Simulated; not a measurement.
## Simulated STM of Mo2CO2 MXene, 2 layers, AA

Wanted: filled- and empty-state images of Mo2CO2 MXene, 2 layers, AA.

Program: an electronic-structure code. Level of theory: plane-wave DFT, LDA, built-in PAW, in the first sound run; inputs show where later runs differ. Results are calculated unless marked as measured.

Most raw output is cut from this account.

## Step 1: The structure

The cell holds 10 atoms: 4 O, 4 Mo and 2 C. Cell: a = 3.025 Å, b = 3.025 Å, c = 54.838 Å, α = 90.0°, β = 90.0°, γ = 120.0°. Vacuum lies along c.

## Step 2: Relaxation

The starting cell is a guess, so the in-plane lattice and the atoms are relaxed first, with the slab cut off from its images along the normal.

Input file input.yaml:

```yaml
crystal:
  lattice:
    - [3.024736, 0.0, 0.0]
    - [-1.512368, 2.6194982157, 0.0]
    - [0.0, 0.0, 54.8380786347]
  atoms:
    - { symbol: O, position: [0.3333333333, 0.6666666667, 0.3911515599] }
    - { symbol: Mo, position: [0.6666666667, 0.3333333333, 0.4105913259] }
    - { symbol: C, position: [0.0, 0.0, 0.4323550395] }
    - { symbol: Mo, position: [0.3333333333, 0.6666666667, 0.4541187532] }
    - { symbol: O, position: [0.6666666667, 0.3333333333, 0.4735585192] }
    - { symbol: O, position: [0.3333333333, 0.6666666667, 0.5264414808] }
    - { symbol: Mo, position: [0.6666666667, 0.3333333333, 0.5458812468] }
    - { symbol: C, position: [0.0, 0.0, 0.5676449605] }
    - { symbol: Mo, position: [0.3333333333, 0.6666666667, 0.5894086741] }
    - { symbol: O, position: [0.6666666667, 0.3333333333, 0.6088484401] }
  periodic: [true, true, false]
kpoints:
  mp_grid: { grid: [10, 10, 1] }
hamiltonian:
  xc: lda
scf:
  occupations: { method: fermi_dirac, width: 0.05 }
  convergence: { dr2_threshold: 1.0e-09 }
relax:
  f_tol: 0.015
  max_steps: 90
  cell: {}
output:
  write_potential: true
  write_density: true
  volumetric_format: npy
```

On the command line:

```sh
> dft run input.yaml --threads 2 --pin off --max-ram 3072MiB --backend cpu --events-out ev --progress --plain --runs-dir out
```

Run time: 3.4 min. Hardware: 2 threads of Arm Neoverse V1, shared host; peak memory 0.83 GiB.

This run has no spin polarisation, although Mo can carry a moment.

Step by step:

```
step  energy less that of the first step (eV)  largest force component (eV/Å)  volume (Å³)
   1                                   0.0000                          1.3522       434.50
   2                                  -0.2458                          0.5373       440.46
   3                                  -0.2590                          0.6499       444.99
   4                                  -0.2923                          0.1919       440.93
   5                                  -0.2911                          0.1749       442.62
   6                                  -0.2954                          0.0038       442.09
   7                                  -0.2952                          0.0037       442.28
  8*                                  -0.3042                          0.0040       442.28
   9                                  -0.3040                          0.0020       442.44
 10*                                  -0.3042                          0.0020       442.44
  11                                  -0.3042                          0.0001       442.47
 12*                                  -0.3042                          0.0001       442.47
```

Relaxation steps marked * repeat the geometry before them on a plane-wave basis chosen anew for their cell, so energy and pressure can jump there.

The run keeps the 12 symmetry operations that it works with, so distortions that break them were not tested.

```
cell as run  before  after  change
      a (Å)   3.025  3.052  +0.9 %
      b (Å)   3.025  3.052  +0.9 %
```

The atoms that moved most (Å, along periodic axes as changes of fractional coordinates times the final cell, across vacuum about the mean position):

```
atom     dx     dy      dz  length
 Mo2  0.000  0.000   0.447   0.447
 Mo9  0.000  0.000  -0.447   0.447
 O10  0.000  0.000  -0.427   0.427
  O1  0.000  0.000   0.427   0.427
  C8  0.000  0.000  -0.362   0.362
  C3  0.000  0.000   0.362   0.362
  O6  0.000  0.000  -0.294   0.294
  O5  0.000  0.000   0.294   0.294
```

Numbers from this step:

```yaml
energy_at_zero_smearing: -22077.9115 eV
```

The lattice constant a goes from 3.025 to 3.052 Å.

## Step 3: Images and spectra

This step: plane-wave DFT, LDA, built-in PAW; Tersoff-Hamann images.

In the Tersoff-Hamann model the current follows the density of the states between the Fermi level and the bias, at the tip's place. That density is a faint tail, so the mesh is dense, empty bands are added and converged tightly, and narrow windows give the spectrum.

The cell differs from the one that the last finished run ended in (c 54.838 → 28.084 Å).

Input file input.yaml:

```yaml
crystal:
  lattice:
    - [3.0523739673, 0.0, 0.0]
    - [-1.5261869837, 2.6434333975, 0.0]
    - [0.0, 0.0, 28.0844299744]
  atoms:
    - { symbol: O, position: [0.3333333333, 0.6666666667, 0.3026588045] }
    - { symbol: Mo, position: [0.6666666667, 0.3333333333, 0.3413368669] }
    - { symbol: C, position: [0.0, 0.0, 0.3808075024] }
    - { symbol: Mo, position: [0.3333333333, 0.6666666667, 0.4202563922] }
    - { symbol: O, position: [0.6666666667, 0.3333333333, 0.458850842] }
    - { symbol: O, position: [0.3333333333, 0.6666666667, 0.541149158] }
    - { symbol: Mo, position: [0.6666666667, 0.3333333333, 0.5797436078] }
    - { symbol: C, position: [0.0, 0.0, 0.6191924976] }
    - { symbol: Mo, position: [0.3333333333, 0.6666666667, 0.6586631331] }
    - { symbol: O, position: [0.6666666667, 0.3333333333, 0.6973411955] }
kpoints:
  mp_grid: { grid: [24, 24, 1] }
hamiltonian:
  xc: lda
scf:
  occupations: { method: fermi_dirac, width: 0.05 }
  convergence: { dr2_threshold: 1.0e-09 }
  n_extra_bands: 18
efield:
  axis: 3
  dipole_correction: true
  ramp_position: 0.97
  ramp_width: 0.06
output:
  band_densities:
    - { e_range: [-1.0, 0] }
    - { e_range: [-1.5, 0] }
    - { e_range: [-2.5, 0] }
    - { e_range: [0, 1.0] }
    - { e_range: [0, 1.5] }
    - { e_range: [0, 2.5] }
    - { e_range: [-3.0, -2.8] }
    - { e_range: [-2.8, -2.6] }
    - { e_range: [-2.6, -2.4] }
    - { e_range: [-2.4, -2.2] }
    - { e_range: [-2.2, -2.0] }
    - { e_range: [-2.0, -1.8] }
    - { e_range: [-1.8, -1.6] }
    - { e_range: [-1.6, -1.4] }
    - { e_range: [-1.4, -1.2] }
    - { e_range: [-1.2, -1.0] }
    - { e_range: [-1.0, -0.8] }
    - { e_range: [-0.8, -0.6] }
    - { e_range: [-0.6, -0.4] }
    - { e_range: [-0.4, -0.2] }
    - { e_range: [-0.2, 0.0] }
    - { e_range: [0.0, 0.2] }
    - { e_range: [0.2, 0.4] }
    - { e_range: [0.4, 0.6] }
    - { e_range: [0.6, 0.8] }
    - { e_range: [0.8, 1.0] }
    - { e_range: [1.0, 1.2] }
    - { e_range: [1.2, 1.4] }
    - { e_range: [1.4, 1.6] }
    - { e_range: [1.6, 1.8] }
    - { e_range: [1.8, 2.0] }
    - { e_range: [2.0, 2.2] }
    - { e_range: [2.2, 2.4] }
    - { e_range: [2.4, 2.6] }
    - { e_range: [2.6, 2.8] }
    - { e_range: [2.8, 3.0] }
  band_residual_tolerance: 0.0001
  dos: { projected: true, e_range: [-5, 4] }
  write_potential: true
  write_density: true
  volumetric_format: npy
```

Run time: 90 s. Hardware: 2 threads; peak memory 1.1 GiB; 3 min of CPU time.

Numbers from this step:

| Item | Value |
| --- | --- |
| energy at zero smearing | -22077.9342 eV |
| work function, upper face | 6.470 eV |
| dipole along the normal | 2.81e-6 e·Å |
| decay constant at -1 V | 1.456 Å⁻¹ |
| decay constant at -1.5 V | 1.466 Å⁻¹ |
| decay constant at -2.5 V | 1.515 Å⁻¹ |
| decay constant at +1 V | 1.353 Å⁻¹ |
| decay constant at +1.5 V | 1.369 Å⁻¹ |
| decay constant at +2.5 V | 1.208 Å⁻¹ |

Tip height over the top atom over a1 and a2. Constant current at the density 2.460e-06 e/Å^3, sample bias +1.5 V.

Ten even steps from '0' (3.44 Å) to '9' (3.56 Å):
```
000112344455554443211000
001122334444444332211000
111222334444443322211100
112223333343333322211111
222233333333333322222222
333333333333333333333333
443333333333333344444444
444433333333344444555554
544433333333444555666655
554443333344455666777666
654433333344566777777776
654433333445667788888776
654433334456678899998876
544333334456788999998876
543333334567789999998776
443222344567899999998765
432222344567899999987654
322222345677899999877654
211112345677899998776543
111112345677888887765432
100112345667788776654321
000012345567777765543210
000012344566666654432100
000112344556665544321100
```
Columns: a1 from 0 to 0.958; rows upwards: a2 from 0 to 0.958.

Tip height over the top atom over a1 and a2. Constant current at the density 1.822e-06 e/Å^3, sample bias +1 V.

Values in Å, 12 rows by 16 columns, each cell a mean:
```
3.45 3.45 3.46 3.47 3.48 3.49 3.50 3.50 3.50 3.50 3.49 3.48 3.47 3.46 3.45 3.45
3.46 3.47 3.47 3.47 3.48 3.48 3.49 3.49 3.48 3.48 3.48 3.47 3.47 3.46 3.46 3.46
3.48 3.48 3.48 3.48 3.48 3.48 3.48 3.48 3.48 3.48 3.48 3.48 3.48 3.48 3.48 3.48
3.49 3.49 3.48 3.48 3.47 3.47 3.47 3.48 3.48 3.49 3.49 3.50 3.50 3.50 3.50 3.50
3.51 3.50 3.49 3.48 3.47 3.47 3.48 3.48 3.49 3.50 3.51 3.52 3.52 3.53 3.52 3.52
3.51 3.50 3.49 3.48 3.48 3.48 3.49 3.50 3.51 3.52 3.54 3.54 3.54 3.54 3.54 3.53
3.51 3.50 3.48 3.48 3.48 3.49 3.50 3.51 3.53 3.54 3.55 3.56 3.56 3.55 3.54 3.53
3.50 3.49 3.48 3.47 3.48 3.49 3.51 3.53 3.55 3.56 3.56 3.56 3.56 3.55 3.53 3.52
3.48 3.47 3.47 3.47 3.49 3.50 3.52 3.54 3.55 3.56 3.56 3.56 3.55 3.54 3.52 3.50
3.47 3.46 3.46 3.47 3.49 3.50 3.52 3.54 3.55 3.55 3.55 3.55 3.53 3.52 3.50 3.48
3.45 3.45 3.46 3.47 3.49 3.50 3.52 3.53 3.54 3.54 3.53 3.52 3.51 3.49 3.48 3.46
3.45 3.45 3.46 3.47 3.49 3.50 3.51 3.52 3.52 3.52 3.51 3.50 3.49 3.47 3.46 3.45
```
Columns: a1 from 0 to 0.958; rows upwards: a2 from 0 to 0.958.

Tip height over the top atom over a1 and a2. Constant current at the density 1.561e-06 e/Å^3, sample bias -1 V.

Ten even steps from '0' (3.43 Å) to '9' (3.59 Å):
```
112222333444444333222211
222222233333333322222221
222222222222222222222222
222222111111111222222222
322221111001111222233333
332211100000111223334443
433211000000112334444444
433211000001123345555555
443210000001234456666665
543210000012345567777765
543211001123456677887766
543211111234567788888776
543211112345678899998876
543211123456788999998876
433222233456789999998765
432222234567899999998765
432222345677899999987765
322222345678899999887654
322223345678899998876543
222223445677888887765443
222223445677788777654432
212223445666777666544322
111223345556666555433221
112223344455555444332221
```
Columns: a1 from 0 to 0.958; rows upwards: a2 from 0 to 0.958.

Tip height over the top atom over a1 and a2. Constant current at the density 3.173e-06 e/Å^3, sample bias -2.5 V.

Ten even steps from '0' (3.41 Å) to '9' (3.59 Å):
```
333333444444444444333333
333333333333333333333333
333333222222222233333333
333322221111122223333444
433322111111112233344444
443221100000112234445554
443221000000122344555555
543211000001123455666665
543211000011234566677666
543211000112345667777766
543211001123456778888776
543211111234567888888876
543221122345678899998876
543222223456788999998876
543222234567889999998876
543323345667899999998766
443333445678899999988765
433333456678899999887665
433334456778899998877654
333334556778888888776554
333344556677888877665544
333344556667777766655443
333344455666666665544433
333334445555555554443333
```
Columns: a1 from 0 to 0.958; rows upwards: a2 from 0 to 0.958.

Density over a1 and a2. Constant height 3.5 Å over the top atom, sample bias -2.5 V.

Ten even steps from '0' (2.45 × 1e-6 e/Å³) to '9' (4.22 × 1e-6 e/Å³):
```
222222333333333333222222
222222222222222222222222
222222221111112222222222
222221111111111122222333
322211100000011122233333
332211000000011223334443
332210000000012233444444
432110000000112344555554
432110000001123445566554
432110000011234566676665
432110000112345677777765
432110001123456778887765
432111111234567889988765
432211122345678999998765
432211223456789999998765
432222234467789999987764
332222334567899999987654
322222345567899999876554
322223345677889988776543
222223445667788877665443
222233445567777776554433
222233445566666665544332
222233344455555544433322
222223334444444443332222
```
Columns: a1 from 0 to 0.958; rows upwards: a2 from 0 to 0.958.

Local density of states 4 A over the top atom against energy, zero at the Fermi level; values in e/(Å³ eV):

```
energy (eV)  mean over the cell  over O (atom 10)  over Mo (atom 9)  over C (atom 8)
      -2.90              1.3e-7            2.1e-7            6.8e-8           1.2e-7
      -2.70              2.4e-7            2.7e-7            2.2e-7           2.2e-7
      -2.50              3.1e-7            3.5e-7            2.8e-7           2.9e-7
      -2.30              1.6e-7            2.2e-7            1.1e-7           1.6e-7
      -1.90              3.6e-7            4.6e-7            2.8e-7           3.5e-7
      -1.70              2.8e-7            3.4e-7            2.3e-7           2.7e-7
      -1.50              6.6e-8            8.2e-8            4.8e-8           6.8e-8
      -1.30              7.0e-8            7.8e-8            6.0e-8           7.2e-8
      -1.10              2.0e-7            2.2e-7            1.9e-7           2.0e-7
      -0.90              2.8e-7            3.2e-7            2.6e-7           2.8e-7
      -0.50              5.5e-7            6.8e-7            4.7e-7           5.0e-7
      -0.30              3.6e-7            4.4e-7            3.2e-7           3.2e-7
      -0.10              2.6e-7            3.0e-7            2.4e-7           2.3e-7
       0.10              3.9e-7            4.2e-7            3.8e-7           3.6e-7
       0.30              3.1e-7            3.2e-7            3.3e-7           2.9e-7
       0.50              6.9e-7            7.6e-7            6.7e-7           6.4e-7
       0.90              1.1e-7            1.2e-7            1.1e-7           1.0e-7
       1.10              2.0e-7            1.9e-7            2.2e-7           1.9e-7
       1.30              3.8e-7            4.1e-7            4.0e-7           3.3e-7
       1.50              4.3e-7            5.9e-7            3.5e-7           3.6e-7
       1.70              5.4e-7            8.0e-7            4.0e-7           4.3e-7
       1.90              5.4e-6            5.6e-6            5.2e-6           5.3e-6
       2.30              3.8e-6            3.7e-6            3.7e-6           3.9e-6
       2.50              2.2e-6            2.2e-6            2.2e-6           2.3e-6
       2.70              2.3e-6            2.4e-6            2.3e-6           2.4e-6
       2.90              3.1e-6            3.1e-6            3.0e-6           3.1e-6
```

States from 0 to 2.5 eV. Table of planar mean of the window's density by height over the top atom:

```
height over the top atom (Å)  planar mean of the window's density (e/Å³)
                        1.50                                     0.00187
                        1.75                                      9.7e-4
                        2.00                                      5.2e-4
                        2.25                                      2.8e-4
                        2.50                                      1.5e-4
                        2.75                                      8.2e-5
                        3.00                                      4.4e-5
                        3.25                                      2.4e-5
                        3.50                                      1.3e-5
                        3.75                                      7.1e-6
                        4.00                                      3.9e-6
                        4.25                                      2.1e-6
                        4.50                                      1.2e-6
                        4.75                                      6.4e-7
                        5.00                                      3.5e-7
                        5.25                                      2.0e-7
                        5.50                                      1.1e-7
                        5.75                                      6.1e-8
                        6.00                                      3.4e-8
                        6.25                                      1.9e-8
                        6.50                                      1.1e-8
                        6.75                                      5.9e-9
                        7.00                                      3.3e-9
```

Projected DOS per atom over height of the atomic layer and energy from the Fermi level. Layers: O Mo C Mo O O Mo C Mo O from below.

Values in states/eV, 22 rows by 10 columns, each cell a mean:
```
0.04 0.16 0.11 0.15 0.04 0.04 0.15 0.11 0.16 0.04
0.06 0.22 0.13 0.22 0.06 0.06 0.22 0.13 0.22 0.06
0.18 0.56 0.13 0.55 0.19 0.19 0.55 0.13 0.56 0.18
0.19 0.50 0.11 0.50 0.20 0.20 0.50 0.11 0.50 0.19
0.57 1.30 0.40 1.31 0.57 0.57 1.31 0.40 1.30 0.57
0.40 1.85 0.60 1.86 0.39 0.39 1.86 0.60 1.85 0.40
0.21 2.07 0.23 2.06 0.21 0.21 2.06 0.23 2.07 0.21
0.11 0.78 0.11 0.78 0.11 0.11 0.78 0.11 0.78 0.11
0.18 1.68 0.18 1.69 0.18 0.18 1.69 0.18 1.68 0.18
0.10 0.88 0.14 0.88 0.10 0.10 0.88 0.14 0.88 0.10
0.21 0.78 0.19 0.78 0.21 0.21 0.78 0.19 0.78 0.21
0.20 0.46 0.11 0.46 0.19 0.19 0.46 0.11 0.46 0.20
0.17 0.33 0.09 0.33 0.17 0.17 0.33 0.09 0.33 0.17
0.26 0.43 0.11 0.43 0.28 0.28 0.43 0.11 0.43 0.26
0.54 0.63 0.14 0.63 0.55 0.55 0.63 0.14 0.63 0.54
0.31 0.13 0.12 0.13 0.25 0.25 0.13 0.12 0.13 0.31
0.42 0.11 0.25 0.11 0.38 0.38 0.11 0.25 0.11 0.42
0.74 0.20 0.43 0.21 0.81 0.81 0.21 0.43 0.20 0.74
0.64 0.20 0.36 0.22 0.62 0.62 0.22 0.36 0.20 0.64
1.01 0.46 0.46 0.55 1.15 1.15 0.55 0.46 0.46 1.01
1.21 0.48 0.30 0.51 1.30 1.30 0.51 0.30 0.48 1.21
1.64 0.60 0.22 0.32 0.69 0.69 0.32 0.22 0.60 1.64
```
Columns: height of the atomic layer (Å) from 8.5 to 19.6 (not evenly spaced); rows upwards: energy from the Fermi level (eV) from -4.97 to 3.92.

[end of part 1 of 2]

[Logs are printed without paths, hosts, clocks, repeated set-up lines and the standing remarks that a program may print on its own settings, such as how far it seeks lower states.]

[Hosts, paths, dates, database ids (printed as entryN), source tags and the programs' standing remarks are cut or masked in the printed files.]
